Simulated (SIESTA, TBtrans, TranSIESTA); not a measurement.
**Green-function transport: K chain with one bond drawn out by 1.4 Å**

Wanted: T(E) and the current-voltage curve of K chain with one bond drawn out by 1.4 Å. The current runs along the third cell vector; the first and last atoms are layers of the leads.

Program: SIESTA 5.4.2, TranSIESTA 5.4.2 and TBtrans 5.4.2. Level of theory: PBE, numerical atomic orbitals (DZP), PseudoDojo norm-conserving files converted to PSML; Green functions with half-infinite leads, in the first sound run; inputs show where later runs differ. Results are calculated unless marked as measured.

### Step 1. The structure

The cell holds 8 atoms: 8 K. Cell: a = 9.000 Å, b = 9.000 Å, c = 34.200 Å, α = 90.0°, β = 90.0°, γ = 90.0°. Regions: left electrode layer, 2 atoms (2 K); scattering region, 4 atoms (4 K); right electrode layer, 2 atoms (2 K). Vacuum lies along a and b. The structure's axis is c.

Structure file:

```xyz
8
Lattice="9.0000 0.0000 0.0000 0.0000 9.0000 0.0000 0.0000 0.0000 34.2000" Properties=species:S:1:pos:R:3
K     4.5000    4.5000    2.0500
K     4.5000    4.5000    6.1500
K     4.5000    4.5000   10.2500
K     4.5000    4.5000   14.3500
K     4.5000    4.5000   19.8500
K     4.5000    4.5000   23.9500
K     4.5000    4.5000   28.0500
K     4.5000    4.5000   32.1500
```

### Step 2. Bulk run of the lead

First the electrode alone: a periodic run of one principal layer, saved for the self-energies. Its Fermi level is the reference for all that follows.

Contents of ELEC.fdf:

```
SystemLabel ELEC
NumberOfAtoms 2
NumberOfSpecies 1
%block ChemicalSpeciesLabel
  1 19 K
%endblock ChemicalSpeciesLabel
LatticeConstant 1.0 Ang
%block LatticeVectors
  9.000000 0.000000 0.000000
  0.000000 9.000000 0.000000
  0.000000 0.000000 8.200000
%endblock LatticeVectors
AtomicCoordinatesFormat Ang
%block AtomicCoordinatesAndAtomicSpecies
  4.500000 4.500000 2.050000 1
  4.500000 4.500000 6.150000 1
%endblock AtomicCoordinatesAndAtomicSpecies
XC.Functional GGA
XC.Authors PBE
PAO.BasisSize DZP
PAO.EnergyShift 0.01 Ry
PAO.SplitNorm 0.15
Mesh.Cutoff 300 Ry
ElectronicTemperature 300 K
Spin non-polarized
MaxSCFIterations 200
SCF.MustConverge true
SCF.DM.Tolerance 0.0001
SCF.H.Tolerance 0.001 eV
SCF.Mixer.Method Pulay
SCF.Mixer.Weight 0.1
SCF.Mixer.History 10
WriteMullikenPop 1
%block kgrid.MonkhorstPack
  1 0 0 0.0
  0 1 0 0.0
  0 0 38 0.0
%endblock kgrid.MonkhorstPack
Diag.ParallelOverK true
TS.HS.Save true
TS.DE.Save true
```

Started as:

```console
> OMP_NUM_THREADS=1 mpirun -n 2 siesta ELEC.fdf > main.lead.out
```

What it wrote:

```text
[set-up: chosen lines alone; mixer, timer, moment and ruler lines and repeats of a warning are left out throughout]
                           *  WELCOME TO SIESTA  *
reinit: Reading from file ELEC.fdf
reinit: System Label: ELEC
Semicore shell(s) with  8 electrons included in the valence for K
%block PAO.Basis                 # Define Basis set
# WARNING: This information might be incomplete!
K                     4                    # Species label, number of l-shells
 n=3   0   1                         # n, l, Nzeta
   3.476
   1.000
 n=4   0   2                         # n, l, Nzeta
  10.012      7.726
   1.000      1.000
 n=3   1   1                         # n, l, Nzeta
   4.065
   1.000
 n=4   1   1                         # n, l, Nzeta
  10.012
   1.000
%endblock PAO.Basis
siesta: System type = bulk
initatomlists: Number of atoms, orbitals, and projectors:      2    18    36
redata: Spin configuration                          = none
redata: Mesh Cutoff                                 =   300.0000 Ry
redata: Max. number of SCF Iter                     =      200
Total number of electrons:    18.000000
siesta: k-grid: Number of k-points = 20
Attempting to read DM from file... Failed...
InitMesh: MESH = 96 x 96 x 90 = 829440
InitMesh: Mesh cutoff (required, used) =   300.000   314.456 Ry
[...]
iscf     Eharris(eV)        E_KS(eV)     FreeEng(eV)     dDmax    Ef(eV) dHmax(eV)
   scf:    1    -1634.157156    -1633.031569    -1633.035068  0.778918 -2.149949  1.629930
   scf:    2    -1633.053766    -1633.042741    -1633.046241  0.012377 -2.167944  1.420106
   scf:    3    -1633.107069    -1633.077777    -1633.081290  0.079554 -2.286819  0.030003
   scf:    4    -1633.077420    -1633.077652    -1633.081167  0.012947 -2.281526  0.140818
   scf:    5    -1633.078116    -1633.077904    -1633.081418  0.006148 -2.263057  0.006682
   scf:    6    -1633.077906    -1633.077905    -1633.081419  0.000256 -2.261892  0.002197
   scf:    7    -1633.077905    -1633.077905    -1633.081419  0.000091 -2.262230  0.000089
SCF Convergence by DM+H criterion
max |DM_out - DM_in|         :     0.0000914306
max |H_out - H_in|      (eV) :     0.0000894326
SCF cycle converged after 7 iterations
[...]
siesta: E_KS(eV) =            -1633.0779
[...]
Max    0.000000    constrained
[...]
siesta: Final energy (eV):
siesta:  Band Struct. =    -361.180557
siesta:       Kinetic =     559.771326
siesta:       Hartree =     898.515672
siesta:         Edftu =       0.000000
siesta:       Eso     =       0.000000
siesta:    Ext. field =       0.000000
siesta:         Exch. =    -322.120166
siesta:         Corr. =     -23.258345
siesta:     Bulk bias =       0.000000
siesta:   Exch.-corr. =    -345.378511
siesta:  Ion-electron =   -2399.981092
siesta:       Ion-ion =    -346.005300
siesta:       Ekinion =       0.000000
siesta: D3 dispersion =       0.000000
siesta:         Total =   -1633.077905
siesta:         Fermi =      -2.262230
[...]
WARNING: BASIS_ENTHALPY and BASIS_HARRIS_ENTHALPY files are deprecated. They will be removed in future releases.
[...]
Mulliken Atomic Populations:
Atom #   charge [q] valence [e]  Species
     1    -0.000000    9.000000  K
     2     0.000000    9.000000  K
--------------------
 Total     0.000000
[...]
Job completed
Job completed
```

It took 5.1 s on 2 MPI ranks of Arm Neoverse V2, shared host; peak memory 0.47 GiB.

This step gave:

```
free energy                                    : -1633.0814 eV
Fermi energy                                   : -2.262 eV
orbitals                                       : 18
largest coupling past the next principal layer : 0 eV
```

SIESTA lists orbital radii in bohr. The longest on the lead's atoms, 10.01 bohr, is 5.30 Å, so two such orbitals overlap up to 10.60 Å; the nearest atoms of layers two apart are 12.30 Å apart. The projectors of the pseudopotentials let the Hamiltonian reach a little farther than the overlap.

The open system couples each principal layer to its neighbours alone. The stored Hamiltonian has no element past the next layer.

### Step 3. The junction at zero bias

This step: PBE, numerical atomic orbitals (DZP), PseudoDojo norm-conserving files converted to PSML; open system by non-equilibrium Green functions (TranSIESTA 5.4.2).

The scattering region is made self-consistent with the leads attached; the density comes from a contour in the complex plane, and the charge is free to flow in or out.

Contents of DEV.fdf:

```
SystemLabel DEV
NumberOfAtoms 8
NumberOfSpecies 1
%block ChemicalSpeciesLabel
  1 19 K
%endblock ChemicalSpeciesLabel
LatticeConstant 1.0 Ang
%block LatticeVectors
  9.000000 0.000000 0.000000
  0.000000 9.000000 0.000000
  0.000000 0.000000 34.200000
%endblock LatticeVectors
AtomicCoordinatesFormat Ang
%block AtomicCoordinatesAndAtomicSpecies
  4.500000 4.500000 2.050000 1
  4.500000 4.500000 6.150000 1
  4.500000 4.500000 10.250000 1
  4.500000 4.500000 14.350000 1
  4.500000 4.500000 19.850000 1
  4.500000 4.500000 23.950000 1
  4.500000 4.500000 28.050000 1
  4.500000 4.500000 32.150000 1
%endblock AtomicCoordinatesAndAtomicSpecies
XC.Functional GGA
XC.Authors PBE
PAO.BasisSize DZP
PAO.EnergyShift 0.01 Ry
PAO.SplitNorm 0.15
Mesh.Cutoff 300 Ry
ElectronicTemperature 300 K
Spin non-polarized
MaxSCFIterations 200
SCF.MustConverge true
SCF.DM.Tolerance 0.002
SCF.H.Tolerance 0.03 eV
TS.SCF.DM.Tolerance 0.0001
TS.SCF.H.Tolerance 2.205e-04 Ry
SCF.Mixer.Method Pulay
SCF.Mixer.Weight 0.1
SCF.Mixer.History 10
WriteMullikenPop 1
%block kgrid.MonkhorstPack
  1 0 0 0.0
  0 1 0 0.0
  0 0 5 0.0
%endblock kgrid.MonkhorstPack
%block TS.Elecs
  Left
  Right
%endblock TS.Elecs
%block TS.Elec.Left
  HS ELEC.TSHS
  DM-init bulk
  chemical-potential Left
  semi-inf-direction -A3
  electrode-position 1
  bulk true
  Eta 0.0001 eV
  Out-of-core true
  tbt.Out-of-core false
%endblock TS.Elec.Left
%block TS.Elec.Right
  HS ELEC.TSHS
  DM-init bulk
  chemical-potential Right
  semi-inf-direction +A3
  electrode-position end -1
  bulk true
  Eta 0.0001 eV
  Out-of-core true
  tbt.Out-of-core false
%endblock TS.Elec.Right
%block TS.ChemPots
  Left
  Right
%endblock TS.ChemPots
%block TS.ChemPot.Left
  mu V/2
  contour.eq
    begin
      C-Left
      T-Left
    end
%endblock TS.ChemPot.Left
%block TS.Contour.C-Left
  part circle
  from -60.0 eV + V/2 to -10 kT + V/2
  points 40
  method g-legendre
%endblock TS.Contour.C-Left
%block TS.Contour.T-Left
  part tail
  from prev to inf
  points 10
  method g-fermi
%endblock TS.Contour.T-Left
%block TS.ChemPot.Right
  mu -V/2
  contour.eq
    begin
      C-Right
      T-Right
    end
%endblock TS.ChemPot.Right
%block TS.Contour.C-Right
  part circle
  from -60.0 eV - V/2 to -10 kT - V/2
  points 40
  method g-legendre
%endblock TS.Contour.C-Right
%block TS.Contour.T-Right
  part tail
  from prev to inf
  points 10
  method g-fermi
%endblock TS.Contour.T-Right
TS.Elecs.Neglect.Principal true
TS.Contours.Eq.Pole 2.5 eV
%block TS.Contours.nEq
  neq
%endblock TS.Contours.nEq
%block TS.Contour.nEq.neq
  part line
  from -|V|/2 - 5 kT to |V|/2 + 5 kT
  delta 0.02 eV
  method mid-rule
%endblock TS.Contour.nEq.neq
SaveElectrostaticPotential true
DM.UseSaveDM true
SolutionMethod transiesta
TS.Voltage 0 eV
TS.SCF.dQ.Converge false
TS.Contours.nEq.Eta 0.005 eV
```

Started as:

```console
> OMP_NUM_THREADS=1 mpirun -n 2 siesta DEV.fdf > main.scf0.out
```

What it wrote:

```text
[set-up: chosen lines alone; mixer, timer, moment and ruler lines and repeats of a warning are left out throughout]
                           *  WELCOME TO SIESTA  *
reinit: Reading from file DEV.fdf
reinit: System Label: DEV
Semicore shell(s) with  8 electrons included in the valence for K
# WARNING: This information might be incomplete!
siesta: System type = bulk
initatomlists: Number of atoms, orbitals, and projectors:      8    72   144
redata: Spin configuration                          = none
redata: Mesh Cutoff                                 =   300.0000 Ry
redata: Max. number of SCF Iter                     =      200
Total number of electrons:    72.000000
siesta: k-grid: Number of k-points = 3
ts: Voltage                                         =    0.0000 Volts
ts: Electronic temperature                          =  300.000000 K
ts: Solution method                                 =    BTD
ts:           >> Electrodes <<
ts: >> Left
ts:   Semi-infinite direction for electrode         = negative wrt. E3
ts:   Chemical shift                                =    0.000000 eV
ts:   Electronic temperature                        =  300.000000 K
ts:   Bulk H, S in electrode region                 =    T
ts: >> Right
ts:   Semi-infinite direction for electrode         = positive wrt. E3
ts:   Chemical shift                                =    0.000000 eV
ts:   Electronic temperature                        =  300.000000 K
ts:   Bulk H, S in electrode region                 =    T
ts:            >> Residual contour <<
ts:    Number of poles                              =   16
ts:          >> Equilibrium contour <<
 Left principal cell is perfect!
 Right principal cell is perfect!
Attempting to read DM, EDM from TSDE file... Failed...
Attempting to read DM from file... Failed...
transiesta: Initialization run using siesta
InitMesh: MESH = 96 x 96 x 360 = 3317760
InitMesh: Mesh cutoff (required, used) =   300.000   306.235 Ry
[...]
iscf     Eharris(eV)        E_KS(eV)     FreeEng(eV)     dDmax    Ef(eV) dHmax(eV)
   scf:    1    -6536.685526    -6531.966995    -6531.976173  0.796091 -2.133384  2.710752
   scf:    2    -6532.042971    -6532.045418    -6532.056064  0.059612 -2.194787  1.464974
   scf:    3    -6532.107588    -6532.091686    -6532.102994  0.036361 -2.176202  1.695118
   scf:    4    -6532.231594    -6532.181215    -6532.196966  0.089939 -2.271212  0.695653
   scf:    5    -6532.208053    -6532.199902    -6532.214637  0.023691 -2.322111  0.055289
   scf:    6    -6532.203489    -6532.201964    -6532.216130  0.007780 -2.317398  0.073429
   scf:    7    -6532.203280    -6532.203184    -6532.216439  0.012160 -2.322557  0.063862
   scf:    8    -6532.202090    -6532.202881    -6532.216675  0.007064 -2.313559  0.035369
   scf:    9    -6532.202929    -6532.202905    -6532.216689  0.000158 -2.313319  0.031799
   scf:   10    -6532.203239    -6532.203101    -6532.216754  0.001947 -2.313911  0.002632
SCF Convergence by DM+H criterion
max |DM_out - DM_in|         :     0.0019470583
max |H_out - H_in|      (eV) :     0.0026315857
SCF cycle converged after 10 iterations
[...]
*  WELCOME TO TRANSIESTA  *
[...]
transiesta: Initializing bulk DM in electrodes.
[...]
transiesta: Charge distribution, target =     72.00000
Total charge                  [Q]  :     71.99011
Device                        [D]  :     35.75941
Left                          [E1] :    17.72939
Left                 / device [C1] :     0.25065
Right                         [E2] :    17.72939
Right                / device [C2] :     0.25065
Other                         [O]  :      0.27061
Excess charge                [dQ]  : -9.89012E-03
ts-q:         D        E1        C1        E2        C2         dQ
ts-q:    35.765    17.729     0.261    17.729     0.261  0.164E-01
[...]
iscf     Eharris(eV)        E_KS(eV)     FreeEng(eV)     dDmax    Ef(eV) dHmax(eV)
ts-scf:    1    -8109.500101    -8109.297188    -8109.297188  0.013075 -2.313911  0.055986
ts-q:    35.773    17.729     0.259    17.729     0.259  0.201E-01
ts-scf:    2    -8109.273324    -8109.285363    -8109.285363  0.005055 -2.313911  0.049791
ts-q:    35.766    17.729     0.258    17.729     0.258  0.106E-01
ts-scf:    3    -8109.224718    -8109.255376    -8109.255376  0.001805 -2.313911  0.028540
ts-q:    35.761    17.729     0.256    17.729     0.256  0.266E-02
ts-scf:    4    -8109.188874    -8109.222434    -8109.222434  0.001534 -2.313911  0.021032
ts-q:    35.763    17.729     0.254    17.729     0.254  0.895E-03
ts-scf:    5    -8109.187297    -8109.204968    -8109.204968  0.003061 -2.313911  0.010067
ts-q:    35.761    17.729     0.255    17.729     0.255  0.120E-02
ts-scf:    6    -8109.220723    -8109.212845    -8109.212845  0.001298 -2.313911  0.001739
ts-q:    35.762    17.729     0.255    17.729     0.255  0.178E-02
ts-scf:    7    -8109.217652    -8109.215227    -8109.215227  0.000293 -2.313911  0.001760
ts-q:    35.761    17.729     0.255    17.729     0.255  0.127E-02
ts-scf:    8    -8109.208728    -8109.211996    -8109.211996  0.000175 -2.313911  0.000272
ts-q:    35.761    17.729     0.255    17.729     0.255  0.127E-02
ts-scf:    9    -8109.212732    -8109.212364    -8109.212364  0.000033 -2.313911  0.000300
SCF Convergence by DM+H criterion
max |DM_out - DM_in|         :     0.0000334071
max |H_out - H_in|      (eV) :     0.0002997499
     Q(TS) - Q(dev)          :     0.0012677123
SCF cycle converged after 9 iterations
[...]
siesta: E_KS(eV) =            -6532.2948
[...]
Max    0.198037    constrained
[...]
Max    0.198037    constrained
[...]
transiesta: Charge distribution, target =     72.00000
Total charge                  [Q]  :     72.00127
Device                        [D]  :     35.76139
Left                          [E1] :    17.72939
Left                 / device [C1] :     0.25524
Right                         [E2] :    17.72939
Right                / device [C2] :     0.25524
Other                         [O]  :      0.27061
Excess charge                [dQ]  :  1.26771E-03
[...]
siesta: Final energy (eV):
siesta:  Band Struct. =   -1450.070529
siesta:       Kinetic =    2238.592914
siesta:       Hartree =    3596.102623
siesta:         Edftu =       0.000000
siesta:       Eso     =       0.000000
siesta:    Ext. field =       0.000000
siesta:         Exch. =   -1288.233367
siesta:         Corr. =     -92.989568
siesta:     Bulk bias =       0.000000
siesta:   Exch.-corr. =   -1381.222935
siesta:  Ion-electron =   -9609.239452
siesta:       Ion-ion =   -1376.527954
siesta:       Ekinion =       0.000000
siesta: D3 dispersion =       0.000000
siesta:         Total =   -6532.294806
ts:         E-dN  =       0.000000
ts:     Band Stru =    -724.962416
ts:       Kinetic =    1119.147071
ts:      Ion-elec =  -10066.711168
ts:         Total =   -8109.212364
siesta:         Fermi =      -2.313911
siesta: Atomic forces (eV/Ang):
siesta:      1    0.000000   -0.000000    0.001243
siesta:      2    0.000000   -0.000000    0.014226
siesta:      3    0.000000   -0.000000    0.003506
siesta:      4    0.000000   -0.000000    0.198037
siesta:      5   -0.000000   -0.000000   -0.198037
siesta:      6    0.000000    0.000000   -0.003506
siesta:      7    0.000000    0.000000   -0.014226
siesta:      8    0.000000   -0.000000   -0.001243
siesta: ----------------------------------------
siesta:    Tot    0.000000   -0.000000    0.000000
[...]
WARNING: BASIS_ENTHALPY and BASIS_HARRIS_ENTHALPY files are deprecated. They will be removed in future releases.
[...]
Mulliken Atomic Populations:
Atom #   charge [q] valence [e]  Species
     1    -0.000023    9.000023  K
     2     0.007705    8.992295  K
     3    -0.014648    9.014648  K
     4     0.006332    8.993668  K
     5     0.006332    8.993668  K
     6    -0.014648    9.014648  K
     7     0.007705    8.992295  K
     8    -0.000023    9.000023  K
--------------------
 Total    -0.001268
dhscf: Vacuum level (max, mean) =   -0.023734   -0.067400 eV
[...]
Job completed
Job completed
```

Elapsed: 38 s, on 2 MPI ranks; peak memory 0.83 GiB.

This step gave:

```
orbitals                         : 72
excess charge of the open region : 0.00127 e
```

The open region is not held to a fixed charge; it ends 0.0013 electron over neutrality, which is small.

(Continued in part 2 of 4.)

[Logs are printed without paths, hosts, clocks, repeated set-up lines and the standing remarks that a program may print on its own settings, such as how far it seeks lower states.]

[Hosts, paths, dates, database ids (printed as entryN), source tags and the programs' standing remarks are cut or masked in the printed files.]

[The hand estimate by Mott's formula is printed only where it lies within 25 % of the full integral.]
